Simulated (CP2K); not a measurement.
**Near-edge X-ray absorption of trifluoromethyloxirane by TDDFT**

Wanted: line positions and strengths at the C K edge of trifluoromethyloxirane.

Calculated with CP2K 2026.2; linear-response TDDFT with core-valence separation, all-electron GAPW.

## (1) The starting structure

Bond lengths: F1–C2 1.353 Å, C2–F3 1.355 Å, C2–F4 1.352 Å, C2–C5 1.482 Å, C5–C6 1.507 Å, C5–O7 1.436 Å, C6–O7 1.437 Å, C5–H8 1.080 Å, C6–H9 1.084 Å, C6–H10 1.083 Å. Angles: F1–C2–F3 107.5°, F1–C2–F4 108.1°, F1–C2–C5 112.5°, F3–C2–F4 107.6°, F3–C2–C5 109.9°, F4–C2–C5 111.0°, C2–C5–C6 121.6°, C2–C5–O7 116.9°, C2–C5–H8 112.2°, C6–C5–O7 58.4°, C6–C5–H8 119.5°, O7–C5–H8 118.1°, C5–C6–O7 58.4°, C5–C6–H9 119.1°.

## (2) Relaxing the start structure

The start structure is a rough guess, built from the bonding pattern.

Input file run.inp:

```
&GLOBAL
  PROJECT mol
  RUN_TYPE GEO_OPT
  PRINT_LEVEL LOW
  PREFERRED_DIAG_LIBRARY SCALAPACK
&END GLOBAL
&MOTION
  &GEO_OPT
    OPTIMIZER BFGS
    MAX_ITER 60
    MAX_FORCE 6.0E-4
    MAX_DR 6.0E-3
    RMS_DR 3.0E-3
  &END GEO_OPT
&END MOTION
&FORCE_EVAL
  &DFT
    BASIS_SET_FILE_NAME BASIS_MOLOPT_UZH
    POTENTIAL_FILE_NAME POTENTIAL_UZH
    CHARGE 0
    &MGRID
      CUTOFF 320
      REL_CUTOFF 40
    &END MGRID
    &SCF
      EPS_SCF 1.0E-6
      MAX_SCF 60
    &END SCF
    &XC
      &XC_FUNCTIONAL PBE
      &END XC_FUNCTIONAL
    &END XC
  &END DFT
  &SUBSYS
    &CELL
      ABC 12 12 12
      PERIODIC XYZ
    &END CELL
    &TOPOLOGY
      &CENTER_COORDINATES
      &END CENTER_COORDINATES
    &END TOPOLOGY
    &COORD
      F     1.153500    0.759600    1.258500
      C     1.190400    0.226100    0.015800
      F     1.473700    1.228600   -0.849900
      F     2.213700   -0.656700   -0.033300
      C    -0.087400   -0.421400   -0.362700
      C    -1.405800    0.043200    0.199500
      O    -0.770300   -1.158900    0.663200
      H    -0.052600   -0.844800   -1.355100
      H    -1.421600    0.890400    0.874800
      H    -2.293500   -0.066200   -0.410800
    &END COORD
    &KIND F
      BASIS_SET TZV2P-MOLOPT-PBE-GTH-q7
      POTENTIAL GTH-PBE-q7
    &END KIND
    &KIND C
      BASIS_SET TZV2P-MOLOPT-PBE-GTH-q4
      POTENTIAL GTH-PBE-q4
    &END KIND
    &KIND O
      BASIS_SET TZV2P-MOLOPT-PBE-GTH-q6
      POTENTIAL GTH-PBE-q6
    &END KIND
    &KIND H
      BASIS_SET TZV2P-MOLOPT-PBE-GTH-q1
      POTENTIAL GTH-PBE-q1
    &END KIND
  &END SUBSYS
&END FORCE_EVAL
```

Run with:

```
$ OMP_NUM_THREADS=2 cp2k.psmp -i run.inp -o run.out
```

Numbers of over 12 decimals in the logs are rounded to 6 here.

Output:

```text
 [... set-up and first SCF ...]
    15 DIIS/Diag.  0.91E-06    1.1     0.00000061      -107.5633501289 -6.82E-12
  *** SCF run converged in    15 steps ***
  Electronic density on regular grids:        -42.0000003942       -0.0000003942
  Core density on regular grids:               41.9999999984       -0.0000000016
  Total charge density on r-space grids:       -0.0000003958
  Total charge density g-space grids:          -0.0000003958
  Overlap energy of the core charge distribution:               1.24992e-06
[...]
Total charge density on r-space grids:        0.0000046053
  Total charge density g-space grids:           0.0000046053
  Overlap energy of the core charge distribution:               9.50482e-07
  Self energy of the core charge distribution:               -278.815565
  Core Hamiltonian energy:                                     80.050013
  Hartree energy:                                             114.944710
  Exchange-correlation energy:                                -23.747061
  Total energy:                                              -107.567902
 ENERGY| Total FORCE_EVAL ( QS ) energy [hartree]           -107.567902
```

Elapsed: 5.5 min, on 2 threads of Arm Neoverse V1, shared host; peak memory 1 GiB; 9.5 min of CPU time.

The optimisation converged. Bond lengths (Å): F1–C2 1.356, C2–F3 1.371, C2–F4 1.362, C2–C5 1.515, C5–C6 1.472, C5–O7 1.435, C6–O7 1.451, C–H 1.092 to 1.094.

## (3) C K edge, PBEh(45%), aug-cc-pVDZ

One atom of each bonding pattern is excited: C2 (bonded to C and 3 F), C5 (bonded to 2 C, O and H) and C6 (bonded to C, O and 2 H).

Input file run.inp:

```
&GLOBAL
  PROJECT mol
  RUN_TYPE ENERGY
  PRINT_LEVEL LOW
  PREFERRED_DIAG_LIBRARY SCALAPACK
&END GLOBAL
&FORCE_EVAL
  &DFT
    BASIS_SET_FILE_NAME EMSL_BASIS_SETS
    POTENTIAL_FILE_NAME POTENTIAL
    AUTO_BASIS RI_XAS MEDIUM
    CHARGE 0
    &MGRID
      CUTOFF 300
      REL_CUTOFF 50
      NGRIDS 5
    &END MGRID
    &QS
      METHOD GAPW
    &END QS
    &POISSON
      PERIODIC NONE
      PSOLVER WAVELET
    &END POISSON
    &SCF
      SCF_GUESS ATOMIC
      EPS_SCF 1.0E-07
      MAX_SCF 60
    &END SCF
    &XC
      &XC_FUNCTIONAL
        &HYB_GGA_XC_PBEH
          _BETA 0.45
        &END HYB_GGA_XC_PBEH
      &END XC_FUNCTIONAL
      &HF
        FRACTION 0.45
        &MEMORY
          MAX_MEMORY 4800
        &END MEMORY
      &END HF
    &END XC
    &XAS_TDP
      &DONOR_STATES
        DEFINE_EXCITED BY_INDEX
        ATOM_LIST 2 5 6
        STATE_TYPES 1s 1s 1s
        N_SEARCH 7
        LOCALIZE
      &END DONOR_STATES
      TAMM_DANCOFF T
      N_EXCITED 30
      GRID C 150 200
      &KERNEL
        RI_REGION 3
        &XC_FUNCTIONAL
          &HYB_GGA_XC_PBEH
            _BETA 0.45
          &END HYB_GGA_XC_PBEH
        &END XC_FUNCTIONAL
        &EXACT_EXCHANGE
          FRACTION 0.45
        &END EXACT_EXCHANGE
      &END KERNEL
    &END XAS_TDP
    &LOCALIZE
    &END LOCALIZE
  &END DFT
  &SUBSYS
    &CELL
      ABC 13 13 13
      PERIODIC NONE
    &END CELL
    &TOPOLOGY
      &CENTER_COORDINATES
      &END CENTER_COORDINATES
    &END TOPOLOGY
    &COORD
      F     1.156654    0.781291    1.265224
      C     1.191272    0.235221    0.024233
      F     1.512712    1.222634   -0.871372
      F     2.226785   -0.649596    0.016078
      C    -0.118250   -0.415162   -0.373398
      C    -1.396920    0.060458    0.179155
      O    -0.794059   -1.177079    0.638106
      H    -0.081192   -0.866912   -1.369038
      H    -1.395461    0.869396    0.912352
      H    -2.301541   -0.060250   -0.421341
    &END COORD
    &KIND F
      BASIS_SET aug-cc-pVDZ
      POTENTIAL ALL
    &END KIND
    &KIND C
      BASIS_SET aug-cc-pVDZ
      POTENTIAL ALL
    &END KIND
    &KIND O
      BASIS_SET aug-cc-pVDZ
      POTENTIAL ALL
    &END KIND
    &KIND H
      BASIS_SET aug-cc-pVDZ
      POTENTIAL ALL
    &END KIND
  &END SUBSYS
&END FORCE_EVAL
```

Output:

```text
[banner, memory and clock lines left out]
 [... set-up lines ...]
 [... banner ...]
 TOTAL NUMBERS AND MAXIMUM NUMBERS
  Total number of            - Atomic kinds:                                   4
                             - Atoms:                                         10
                             - Shell sets:                                    71
                             - Shells:                                        78
                             - Primitive Cartesian functions:                140
                             - Cartesian basis functions:                    202
                             - Spherical basis functions:                    188
  Maximum angular momentum of the orbital basis functions:                     2
 SCF PARAMETERS         Density guess:                                    ATOMIC
                        max_scf:                                              60
                        max_scf_history:                                       0
                        max_diis:                                              4
                        eps_scf:                                        1.00E-07
                        eps_scf_history:                                0.00E+00
                        eps_diis:                                       1.00E-01
                        eps_eigval:                                     1.00E-05
                        level_shift [a.u.]:                             0.000000
                        Mixing method:                           DIRECT_P_MIXING
                        No outer SCF
 Extrapolation method: initial_guess
 Number of electrons:                                                         56
 Number of occupied orbitals:                                                 28
 Number of molecular orbitals:                                                28
 Number of orbital functions:                                                188
 Number of independent orbital functions:                                    188
 SCF WAVEFUNCTION OPTIMIZATION
  Step     Update method      Time    Convergence         Total energy    Change
     1 P_Mix/Diag. 0.40E+00   16.4     0.78774700      -491.9407571853 -4.92E+02
     2 P_Mix/Diag. 0.40E+00    3.1     0.44403689      -491.1401847439  8.01E-01
     3 P_Mix/Diag. 0.40E+00    3.1     0.25472071      -490.7795595754  3.61E-01
     4 P_Mix/Diag. 0.40E+00    3.1     0.14853238      -490.6090963365  1.70E-01
     5 P_Mix/Diag. 0.40E+00    3.1     0.08729939      -490.5238842983  8.52E-02
     6 DIIS/Diag.  0.45E-02    3.1     0.05609176      -490.4790974005  4.48E-02
     7 DIIS/Diag.  0.92E-03    3.1     0.00022214      -490.4213882600  5.77E-02
     8 DIIS/Diag.  0.86E-03    3.1     0.00409719      -490.4213886998 -4.40E-07
     9 DIIS/Diag.  0.97E-03    3.0     0.00086354      -490.4213897892 -1.09E-06
    10 DIIS/Diag.  0.78E-04    3.0     0.00015958      -490.4213914378 -1.65E-06
    11 DIIS/Diag.  0.78E-05    2.9     0.00002616      -490.4213914617 -2.39E-08
    12 DIIS/Diag.  0.48E-05    3.0     0.00000279      -490.4213914621 -3.65E-10
    13 DIIS/Diag.  0.56E-05    3.0     0.00000190      -490.4213914621 -5.74E-12
    14 DIIS/Diag.  0.66E-06    3.0     0.00000027      -490.4213914621 -1.98E-11
    15 DIIS/Diag.  0.29E-06    3.0     0.00000012      -490.4213914621 -2.84E-13
    16 DIIS/Diag.  0.44E-07    3.1     0.00000004      -490.4213914621 -3.41E-13
  *** SCF run converged in    16 steps ***
  Electronic density on regular grids:        -39.3532159506       16.6467840494
  Core density on regular grids:               56.0000000000        0.0000000000
  Hard and soft densities (Lebedev):         -213.7478215770     -197.1010410166
  Total Rho_soft + Rho1_hard - Rho1_soft      -55.9999965110
  Total charge density (r-space):               0.0000034890
  Total Rho_soft + Rho0_soft (g-space):         0.0000031565
  Overlap energy of the core charge distribution:               2.78856e-06
  Self energy of the core charge distribution:               -478.169951
  Core Hamiltonian energy:                                    -41.486751
  Hartree energy:                                             118.101807
  Exchange-correlation energy:                                -12.062300
  Hartree-Fock Exchange energy:                               -24.726766
  GAPW| Exc from hard and soft atomic rho1:                   -20.053127
  GAPW| local Eh = 1 center integrals:                        -32.024306
  Total energy:                                              -490.421391
  !===========================================================================!
  !                              XAS TDP                                      !
  !    Starting TDDFPT driven X-rays absorption spectroscopy calculations     !
  !===========================================================================!
  # Create and initialize the XAS_TDP environment
 LOCALIZE| The spread relative to a set of orbitals is computed
 LOCALIZE| Orbitals to be localized: Those with index between          1 and        7
 LOCALIZE| Spread defined by the Berry phase operator
 LOCALIZE| Optimal unitary transformation generated by Jacobi algorithm
  XAS_TDP| Reference calculation: Restricted Closed-Shell Kohn-Sham
  XAS_TDP| Tamm-Dancoff Approximation (TDA): On
  XAS_TDP| Transition Dipole Representation: VELOCITY
  XAS_TDP| EPS_PGF_XAS: 1.0E-05 (= EPS_PGF_ORB)
  XAS_TDP| EPS_FILTER: 1.0E-10
  XAS_TDP| Radial Grid(s) Info: Kind,  na,  nr
                                   C, 150, 200
  XAS_TDP| RI Region's Radius:  3.00 Ang
  XAS_TDP| XC Kernel Functional(s) used for the kernel:
 [... set-up lines ...]
  XAS_TDP| Exact Exchange Kernel: Yes
  EXACT_EXCHANGE| Scale: 0.450
  EXACT_EXCHANGE| Potential : Coulomb
  EXACT_EXCHANGE| EPS_SCREENING: 1.0E-08
  XAS_TDP| Overlap matrix occupation:  1.00
  # Localizing core orbitals for better identification
    Spread Functional     sum_in -w_i ln(|z_in|^2)    sum_in w_i(1-|z_in|^2)
                          sum_in w_i(1-|z_in|^2)/n
    Initial Spread (Berry) :                 0.4778880821        0.4774758079
                                             0.0682108297
    Localization by iterative Jacobi rotation
    Localization  for spin   1 converged in      2 iterations
    Spread Functional     sum_in -w_i ln(|z_in|^2)    sum_in w_i(1-|z_in|^2)
                          sum_in w_i(1-|z_in|^2)/n
    Total Spread (Berry) :                   0.4739161630        0.4735117506
                                             0.0676445358
  # Diagonalize localized MOs wrt the KS matrix in the subspace of each excited
    atom for better donor state identification.
  # Assign the relevant subset of the    7  lowest energy MOs to excited atoms
                    Associated    Associated        Distance to   MO spread (Ang^2)
  Spin  MO index    atom index     atom kind    MO center (Ang)   -w_i ln(|z_ij|^2)
     1         5             2             C          1.636E-04           2.751E-02
     1         6             5             C          1.140E-04           2.756E-02
     1         7             6             C          1.315E-04           2.755E-02
  # Integrating the xc kernel on the atomic grids ...
      Excited atom, natoms in RI_REGION:
                 2                    9
                 5                   10
                 6                    8
  # Computing the RI 3-center Coulomb integrals ...
  # Computing the RI 3-center Exchange integrals for batch    1(/   2) of 2 atoms of kind: C
  # Start of calculations for donor state of type 1s for atom   5 of kind C
    The following localized MO(s) have been associated with the donor state(s)
    based on the overlap with the components of a minimal STO basis:
                                             Spin   MO index     overlap(sum)
                                                1          6          0.98992
    The next best overlap for spin 1 is 0.00000 for MO with index    1
    Mulliken population analysis retricted to the associated MO(s) yields:
                                                  Spin  MO index     charge
                                                     1         6      0.990
    Calculations done:
    First singlet XAS excitation energy (eV):                285.044151
  # Start of calculations for donor state of type 1s for atom   6 of kind C
    The following localized MO(s) have been associated with the donor state(s)
    based on the overlap with the components of a minimal STO basis:
                                             Spin   MO index     overlap(sum)
                                                1          7          0.99241
    The next best overlap for spin 1 is 0.00000 for MO with index    1
    Mulliken population analysis retricted to the associated MO(s) yields:
                                                  Spin  MO index     charge
                                                     1         7      0.992
    Calculations done:
    First singlet XAS excitation energy (eV):                284.603390
  # Computing the RI 3-center Exchange integrals for batch    2(/   2) of 1 atoms of kind: C
  # Start of calculations for donor state of type 1s for atom   2 of kind C
    The following localized MO(s) have been associated with the donor state(s)
    based on the overlap with the components of a minimal STO basis:
                                             Spin   MO index     overlap(sum)
                                                1          5          0.99436
    The next best overlap for spin 1 is 0.00000 for MO with index    1
    Mulliken population analysis retricted to the associated MO(s) yields:
                                                  Spin  MO index     charge
                                                     1         5      0.994
    Calculations done:
    First singlet XAS excitation energy (eV):                289.729902
  !===========================================================================!
  !     End of TDDFPT driven X-rays absorption spectroscopy calculations      !
  !===========================================================================!
 ENERGY| Total FORCE_EVAL ( QS ) energy [hartree]           -490.421391
```

Run time: 79 s. Hardware: 2 threads; peak memory 1.9 GiB.

188 basis functions. The leading line of an atom is its first one with 35 % of the strongest within 2.5 eV of its lowest line over the strength cut. The first lines with a strength over 0.0015, states within 0.01 eV together:

```csv
atom,energy (eV),states,"strength, one atom"
C2 (bonded to C and 3 F),289.73,1,0.0751
,290.08,1,0.0826
,291.77,1,0.0190
,292.31,1,0.0247
,292.81,1,0.0050
,293.09,1,0.0311
,293.61,1,0.0096
"C5 (bonded to 2 C, O and H)",285.04,1,0.0462
,286.32,1,0.0192
,286.71,1,0.0123
,287.42,1,0.0049
,287.95,1,0.0020
,288.37,1,0.0019
,288.82,1,0.0150
"C6 (bonded to C, O and 2 H)",284.60,1,0.0512
,285.95,1,0.0081
,286.27,1,0.0161
,286.53,1,0.0219
,287.32,1,0.0050
,288.14,1,0.0018
,288.45,1,0.0085
```

On this uncorrected scale the thresholds (GW2X ionisation energy less its shift, from the run below) lie at C2 293.4, C5 288.7 and C6 288.3 eV; lines above them are discretised continuum.

Broadened with Gaussians of full width 0.5 eV, alike atoms added (oscillator strength per eV; rows of zeros left out):

```csv
E (eV),sum,C2,C5,C6
284.00,0.002,0.000,0.000,0.002
284.25,0.024,0.000,0.000,0.024
284.50,0.089,0.000,0.003,0.085
284.75,0.109,0.000,0.033,0.076
285.00,0.102,0.000,0.085,0.017
285.25,0.055,0.000,0.054,0.001
285.50,0.010,0.000,0.009,0.002
285.75,0.012,0.000,0.001,0.011
286.00,0.041,0.000,0.011,0.030
286.25,0.089,0.000,0.036,0.053
286.50,0.098,0.000,0.040,0.058
286.75,0.055,0.000,0.028,0.027
287.00,0.018,0.000,0.011,0.007
287.25,0.017,0.000,0.008,0.009
287.50,0.016,0.000,0.009,0.007
287.75,0.007,0.000,0.005,0.002
288.00,0.009,0.000,0.005,0.005
288.25,0.023,0.000,0.005,0.017
288.50,0.052,0.000,0.012,0.039
288.75,0.078,0.000,0.031,0.046
289.00,0.074,0.000,0.036,0.038
289.25,0.068,0.011,0.028,0.029
289.50,0.123,0.082,0.025,0.015
289.75,0.217,0.188,0.019,0.010
290.00,0.235,0.208,0.016,0.010
290.25,0.145,0.118,0.016,0.011
290.50,0.043,0.022,0.014,0.008
290.75,0.028,0.001,0.023,0.004
291.00,0.037,0.000,0.031,0.005
291.25,0.023,0.002,0.016,0.005
291.50,0.031,0.016,0.009,0.006
291.75,0.064,0.037,0.020,0.007
292.00,0.072,0.036,0.030,0.006
292.25,0.077,0.049,0.024,0.004
292.50,0.058,0.038,0.015,0.005
292.75,0.053,0.032,0.012,0.009
293.00,0.084,0.061,0.013,0.011
293.25,0.078,0.051,0.010,0.017
293.50,0.056,0.034,0.005,0.016
293.75,0.052,0.030,0.007,0.014
294.00,0.040,0.013,0.017,0.009
294.25,0.033,0.008,0.022,0.004
294.50,0.037,0.015,0.018,0.005
```

(Continued in part 2 of 3.)

[Banner, clock and machine lines of the logs are left out without a mark of their own.]

[Logs are printed without paths, hosts, clocks, repeated set-up lines and the standing remarks that a program may print on its own settings, such as how far it seeks lower states.]

[Hosts, paths, dates, database ids (printed as entryN), source tags and the programs' standing remarks are cut or masked in the printed files.]
